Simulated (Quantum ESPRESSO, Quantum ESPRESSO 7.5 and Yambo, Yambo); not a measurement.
# Quasiparticle gap of ZrSeS (2H monolayer (Janus)) in Yambo

Aim: the G0W0 gap of ZrSeS (2H monolayer (Janus)) on PBE, step by step.

Method: PBE and many-body steps on it, plane waves, in Quantum ESPRESSO 7.5 and Yambo 5.3.0.

Most raw output is cut from this account.

## Step 1: Set-up

The cell holds 3 atoms: 1 Zr, 1 S and 1 Se. Cell: a = 3.640 Å, b = 3.640 Å, c = 16.000 Å, α = 90.0°, β = 90.0°, γ = 120.0°. Vacuum lies along c.

The structure was relaxed with PBE. The runs that relaxed it are not among those shown.

## Step 2: Ground state

This step: Quantum ESPRESSO 7.5; DFT, PBE, plane waves, norm-conserving pseudopotentials.

The ground-state density comes first.

File pw.in:

```
&control
  calculation = 'scf'
  prefix = 'x'
  outdir = 'o'
  pseudo_dir = 'pseudo'
/
&system
  ibrav = 0
  nat = 3
  ntyp = 3
  ecutwfc = 104.0
  nbnd = 26
  force_symmorphic = .true.
/
&electrons
  conv_thr = 1e-10
  electron_maxstep = 80
  mixing_beta = 0.5
/
ATOMIC_SPECIES
  Zr 91.224 Zr.upf
  S 32.06 S.upf
  Se 78.971 Se.upf
CELL_PARAMETERS angstrom
  3.6404421452 0.0000000002 0.0000000000
  -1.8202210728 3.1527153787 0.0000000000
  0.0000000000 0.0000000000 16.0000000000
ATOMIC_POSITIONS crystal
  Zr 0.3333333333 0.6666666667 0.5052584929
  S 0.6666666667 0.3333333333 0.5990796922
  Se 0.6666666667 0.3333333333 0.3956618148
K_POINTS automatic
  9 9 1 0 0 0
```

Command:

```sh
$ OMP_NUM_THREADS=1 mpirun -n 4 pw.x -nk 4 -in pw.in > pw.out
```

Run time: 30 s. Hardware: 4 MPI ranks of Arm Neoverse V2, shared host; peak memory 0.84 GiB; 2 min of CPU time.

This step gave:

```yaml
total_energy: -10886.2730 eV
gap: 0.9277 eV
k_of_the_valence_top: 0.1111, 0.1111, 0
k_of_the_conduction_bottom: 0, 0.4444, 0
least_direct_gap: 1.202 eV
```

The gap is indirect, with the least direct gap 0.27 eV higher.

## Step 3: Bands along the symmetry lines

Levels along a band path, at the cheap level, show where the edges lie and whether the meshes to come will hold them.

File pw.in:

```
&control
  calculation = 'bands'
  prefix = 'x'
  outdir = 'o'
  pseudo_dir = 'pseudo'
/
&system
  ibrav = 0
  nat = 3
  ntyp = 3
  ecutwfc = 104.0
  nbnd = 27
  force_symmorphic = .true.
/
&electrons
  conv_thr = 1e-9
  electron_maxstep = 80
  diago_full_acc = .true.
  diago_thr_init = 5e-6
/
ATOMIC_SPECIES
  Zr 91.224 Zr.upf
  S 32.06 S.upf
  Se 78.971 Se.upf
CELL_PARAMETERS angstrom
  3.6404421452 0.0000000002 0.0000000000
  -1.8202210728 3.1527153787 0.0000000000
  0.0000000000 0.0000000000 16.0000000000
ATOMIC_POSITIONS crystal
  Zr 0.3333333333 0.6666666667 0.5052584929
  S 0.6666666667 0.3333333333 0.5990796922
  Se 0.6666666667 0.3333333333 0.3956618148
K_POINTS crystal
  25
  0.00000000 0.00000000 0.00000000 1
  0.06250000 0.00000000 0.00000000 1
  0.12500000 0.00000000 0.00000000 1
  0.18750000 0.00000000 0.00000000 1
  0.25000000 0.00000000 0.00000000 1
  0.31250000 0.00000000 0.00000000 1
  0.37500000 0.00000000 0.00000000 1
  0.43750000 0.00000000 0.00000000 1
  0.50000000 0.00000000 0.00000000 1
  0.47916667 0.04166667 0.00000000 1
  0.45833333 0.08333333 0.00000000 1
  0.43750000 0.12500000 0.00000000 1
  0.41666666 0.16666666 0.00000000 1
  0.39583333 0.20833333 0.00000000 1
  0.37500000 0.25000000 0.00000000 1
  0.35416666 0.29166666 0.00000000 1
  0.33333333 0.33333333 0.00000000 1
  0.29166666 0.29166666 0.00000000 1
  0.25000000 0.25000000 0.00000000 1
  0.20833333 0.20833333 0.00000000 1
  0.16666666 0.16666666 0.00000000 1
  0.12500000 0.12500000 0.00000000 1
  0.08333333 0.08333333 0.00000000 1
  0.04166667 0.04166667 0.00000000 1
  0.00000000 0.00000000 0.00000000 1
```

It took 16 s on 4 MPI ranks; peak memory 0.65 GiB; 66 s of CPU time.

This step gave:

```yaml
gap: 0.8973 eV
k_of_the_valence_top: 0.125, 0.125, 0
k_of_the_conduction_bottom: 0.375, 0, 0
least_direct_gap: 1.180 eV
```

The gap is 0.897 eV, −0.030 eV from the run before at this level.

Electronic bands along the path, in eV, zero at the top of the highest filled band:

| point | band 18 | band 19 | band 20 | band 21 | band 22 | band 23 | band 24 | band 25 |
| --- | --- | --- | --- | --- | --- | --- | --- | --- |
| Γ | -1.70 | -0.38 | -0.17 | -0.17 | 2.28 | 3.64 | 3.64 | 3.83 |
| halfway | -1.76 | -1.64 | -0.51 | -0.20 | 1.25 | 3.55 | 3.58 | 4.09 |
| M | -2.51 | -1.91 | -0.38 | -0.35 | 0.95 | 3.76 | 4.04 | 4.61 |
| halfway | -2.47 | -1.81 | -1.18 | -0.42 | 1.20 | 3.43 | 4.33 | 4.88 |
| K | -2.42 | -2.36 | -1.48 | -0.56 | 1.51 | 2.90 | 4.78 | 4.82 |
| halfway | -2.09 | -1.66 | -0.85 | -0.06 | 1.12 | 3.41 | 3.74 | 4.08 |
| Γ | -1.70 | -0.38 | -0.17 | -0.17 | 2.28 | 3.64 | 3.64 | 3.83 |

## Step 4: Empty states on the mesh, 6×6×1 mesh, 265 bands

The sums over transitions need many empty states on a uniform mesh; this step solves for them.

File pw.in:

```
&control
  calculation = 'nscf'
  prefix = 'x'
  outdir = 'o'
  pseudo_dir = 'pseudo'
/
&system
  ibrav = 0
  nat = 3
  ntyp = 3
  ecutwfc = 104.0
  nbnd = 265
  force_symmorphic = .true.
/
&electrons
  conv_thr = 1e-9
  electron_maxstep = 80
  diago_full_acc = .true.
  diago_thr_init = 5e-6
/
ATOMIC_SPECIES
  Zr 91.224 Zr.upf
  S 32.06 S.upf
  Se 78.971 Se.upf
CELL_PARAMETERS angstrom
  3.6404421452 0.0000000002 0.0000000000
  -1.8202210728 3.1527153787 0.0000000000
  0.0000000000 0.0000000000 16.0000000000
ATOMIC_POSITIONS crystal
  Zr 0.3333333333 0.6666666667 0.5052584929
  S 0.6666666667 0.3333333333 0.5990796922
  Se 0.6666666667 0.3333333333 0.3956618148
K_POINTS automatic
  6 6 1 0 0 0
```

The job ended after 2 min (4 MPI ranks; peak memory 2.3 GiB; 8 min of CPU time).

This step gave:

- gap: 1.002 eV
- k of the valence top: 0.1667, 0.1667, 0
- k of the conduction bottom: 0, 0.3333, 0
- least direct gap: 1.180 eV
- k points computed: 7
- lowest point of the top converged band, above the valence top: 68.2014 eV

On this mesh the gap is 1.002 eV. The earlier step found 0.928 eV, so this mesh misses an edge.

## Step 5: Conversion and set-up

This step: Yambo 5.3.0; conversion and set-up on PBE, plane waves, norm-conserving pseudopotentials.

The states are converted to the many-body program's format and the q mesh is built.

Command:

```sh
$ (cd o/x.save; p2y > p2y.log; mv SAVE ../..); yambo > setup.log
```

## Step 6: Screening and self-energy, 6×6×1 mesh, 265 bands, screening to 136.1 eV

G0W0 replaces the xc potential by the self-energy, built once from these orbitals. Only a window of levels is corrected, while the sums run over the empty bands that the input names.

This step: G0W0 on PBE, plane waves, norm-conserving pseudopotentials.

File gw3.in:

```
HF_and_locXC
gw0
dyson
ppa
em1d
rim_cut
rim_w
RandQpts= 3000000
RandGvec= 100 RL
CUTGeo= "slab z"
RandGvecW= 9 RL
EXXRLvcs= 104 Ry
VXCRLvcs= 416 Ry
Chimod= "HARTREE"
% BndsRnXp
 1 | 265 |
%
NGsBlkXp= 10 Ry
% LongDrXp
 1 | 1 | 0 |
%
% GbndRnge
 1 | 265 |
%
DysSolver= "n"
ExtendOut
PPAPntXp= 27.21138 eV
% QPkrange
 5 | 5 | 20 | 23 |
 3 | 3 | 20 | 23 |
 1 | 1 | 20 | 23 |
%
```

Command:

```sh
$ OMP_NUM_THREADS=1 mpirun -n 4 yambo -F gw3.in -J gw3 -C gw3 > gw3.log
```

Numbers from this step:

| Item | Value |
| --- | --- |
| G0W0 gap on the points computed | 2.198 eV |
| starting gap on the mesh | 1.002 eV |
| k of the valence top | 0, 0, 0 |
| k of the conduction bottom | 0, 0.3333, 0 |
| least direct G0W0 gap on the computed points | 2.587 eV |
| Z at the valence top | 0.7528 |
| Z at the conduction bottom | 0.7582 |

The gap on the mesh goes from 1.00 eV to 2.20 eV, a correction of +1.20 eV. The start differs from the 0.93 eV found before because the two sample other k points.

Limits: finite bands, cutoff and mesh; no spin-orbit coupling. v1 is the top filled band, c1 the lowest empty one. The levels before and after the correction (eV, zero at the valence-band top of each column):

|  | conduction bottom | valence top |
| --- | --- | --- |
| Kohn-Sham | 1.00 | 0.00 |
| G0W0 | 2.20 | 0.00 |

|  | level | energy (eV) |
| --- | --- | --- |
| Kohn-Sham | Γ v2-v1 | -0.114 |
| Kohn-Sham | Γ c1 | 2.340 |
| Kohn-Sham | Γ c2 | 3.697 |
| Kohn-Sham | (0 0.333 0) v2 | -0.403 |
| Kohn-Sham | (0 0.333 0) v1 | -0.247 |
| Kohn-Sham | (0 0.333 0) c1 | 1.002 |
| Kohn-Sham | (0 0.333 0) c2 | 3.644 |
| G0W0 | Γ v2-v1 | 0.000 |
| G0W0 | Γ c1 | 3.692 |
| G0W0 | Γ c2 | 5.126 |
| G0W0 | (0 0.333 0) v2 | -0.402 |
| G0W0 | (0 0.333 0) v1 | -0.418 |
| G0W0 | (0 0.333 0) c1 | 2.198 |
| G0W0 | (0 0.333 0) c2 | 5.146 |

## Step 7: Where the time went

Times are wall times on the hardware named with each run, good to a factor of about two.

| step | time | memory (GiB) |
| --- | --- | --- |
| ground state | 30 s | 0.84 |
| bands along the symmetry lines | 16 s | 0.65 |
| empty states on the mesh | 2 min | 2.3 |

## Step 8: Summary of results

- PBE gap: 0.90 eV, indirect
- G0W0 gap on the mesh: 2.20 eV
- G0W0 gap over the zone (rigid shift): 2.09 eV
- GW settings: 6×6×1 mesh, 265 bands, screening to 136.1 eV, Godby-Needs plasmon pole
- known limits: not at the basis limit; no spin-orbit coupling

**Reading.** G0W0 moves the gap on the mesh from 1.00 eV to 2.20 eV (+1.20 eV), with Z of 0.75 and 0.76 at the edges. The mesh misses the band edges by 0.10 eV in all; a rigid shift gives 2.09 eV for the zone. Only 3 of the mesh's irreducible points were corrected, so a valley elsewhere could overtake. The dearest step here is «screening and self-energy». Bands and cutoff are finite, so the gap is not at the basis limit. The miss can reach some tenths of an eV and take either sign; the mesh is an error of its own. In the G0W0 run levels were corrected at 3 k points alone, so a gap called «on the mesh» is the least over those, and an edge elsewhere would be missed. A denser mesh or path gives a starting gap of 0.90 eV: the GW mesh misses a band edge, so its gaps are not the fundamental one. The many-body steps are scalar-relativistic: spin-orbit coupling is not in them.

[Paths, hosts, dates, memory and timing lines, banners, echoed tables and standing remarks are left out of the program output.]

[Logs are printed without paths, hosts, clocks, repeated set-up lines and the standing remarks that a program may print on its own settings, such as how far it seeks lower states.]

[Runs of the session that timed out or met a known fault of the program may be left out.]

[Hosts, paths, dates, database ids (printed as entryN), source tags and the programs' standing remarks are cut or masked in the printed files.]
